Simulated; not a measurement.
## Rb3Sb (model cell, started as anti-ReO3 type), mode at q = (0, -0.5, -0.5) of 11.6i cm⁻¹, pattern of space group no. 127: energy from the parent against largest atomic shift, fitted and tested on a withheld row

System: Rb3Sb (model cell, started as anti-ReO3 type), mode at q = (0, -0.5, -0.5) of 11.6i cm⁻¹, pattern of space group no. 127, 2 Sb and 6 Rb in the cell. Cell as run: a = 7.110, b = 10.055, c = 10.055 Å, angles 90.0, 90.0, 90.0°, 8 atoms. From the study “Rb3Sb (model cell, started as anti-ReO3 type): following an unstable mode”.

Method: DFT PBEsol, scalar-relativistic, plane waves, PAW; PAW set soft_1. Settings shared by all rows: cutoff 420 eV, Methfessel-Paxton occupations, smearing width 0.2 eV. Of the 4 patterns followed to their end from this parent, this one ends 25.3 meV/atom above the lowest, R-3c. Another end point lies within 1 meV/atom; how such a difference moves with mesh and cutoff was not tested. Each path keeps the symmetry of its pattern, so a lower phase may lie along a pattern not tried. Spin-orbit coupling is left out, which can matter for the heavy elements here. A phonon run warned that its eigensolver left some bands unconverged in a pass. The starting cell was built on a prototype and not taken from a measurement, so the phase need not exist.

Computed values, one withheld:

```csv
largest atomic shift (Å),energy from the parent (meV/atom)
0,0.000
0.04,-0.017
0.08,-0.068
0.14,-0.202
0.22,?
0.32,-0.864
0.45,-1.259
0.6,-1.015
```

Choose a law, fit it, and give the withheld energy from the parent (largest atomic shift = 0.22 Å).

**Law.** Measured from the parent, where it is zero, the energy is expanded in even powers of the amplitude, as for a mode whose two signs are alike. In symbols, E = c2 u² + c4 u⁴ + c6 u⁶, with energy from the parent in meV/atom.

**Fit.** Least squares on 6 rows gives c2 = -10.757, c4 = 22.8928 and c6 = -2.34483.

```csv
largest atomic shift (Å),computed,fit,computed − fit
0.04,-0.017,-0.0172,0.0002
0.08,-0.068,-0.0679,-0.0001
0.14,-0.202,-0.2021,0.0001
0.32,-0.864,-0.8640,0.0000
0.45,-1.259,-1.2590,0.0000
0.6,-1.015,-1.0150,0.0000
```

The quadratic term is negative, so the parent is unstable along this mode; the fit's minimum lies at u = 0.494 Å, 1.3 meV/atom down.

**Prediction.** At largest atomic shift = 0.22 Å the law predicts -0.4673 meV/atom. The computed value is -0.467 meV/atom, within one unit of its last digit of the prediction. The row lies between fitted rows, so this is an interpolation. The miss is of the size of the rounding of the printed values.

Wall times in the study that this comes from, which may hold more runs than are used here (PBEsol, Rb3Sb, cutoff 420 eV), all on 4 threads of Arm Neoverse V1, shared host:

| run | atoms | k-mesh | q-mesh | runs | wall time |
| --- | --- | --- | --- | --- | --- |
| SCF | 4 | 4×4×4 | – | 1 | 1.8 s |
| cell relaxation | 4 | 6×6×6 | – | 3 | 7.1 to 17 s each |
| DFPT phonons | 4 | 6×6×6 | – | 1 | 66 s |
| DFPT phonons | 4 | 6×6×6 | 2×2×2 | 1 | 5.2 min |
| SCF | 8 | 6×6×6 | – | 24 | 13 to 52 s each |
| cell relaxation | 8 | 6×6×6 | – | 6 | 37 s to 6.3 min each |
| DFPT phonons | 8 | 6×6×6 | – | 2 | 12 to 33 min each |
| SCF | 8 | 6×4×4 | – | 8 | 15 to 18 s each |

[Logs are printed without paths, hosts, clocks, repeated set-up lines and the standing remarks that a program may print on its own settings, such as how far it seeks lower states.]

[Hosts, paths, dates, database ids (printed as entryN), source tags and the programs' standing remarks are cut or masked in the printed files.]
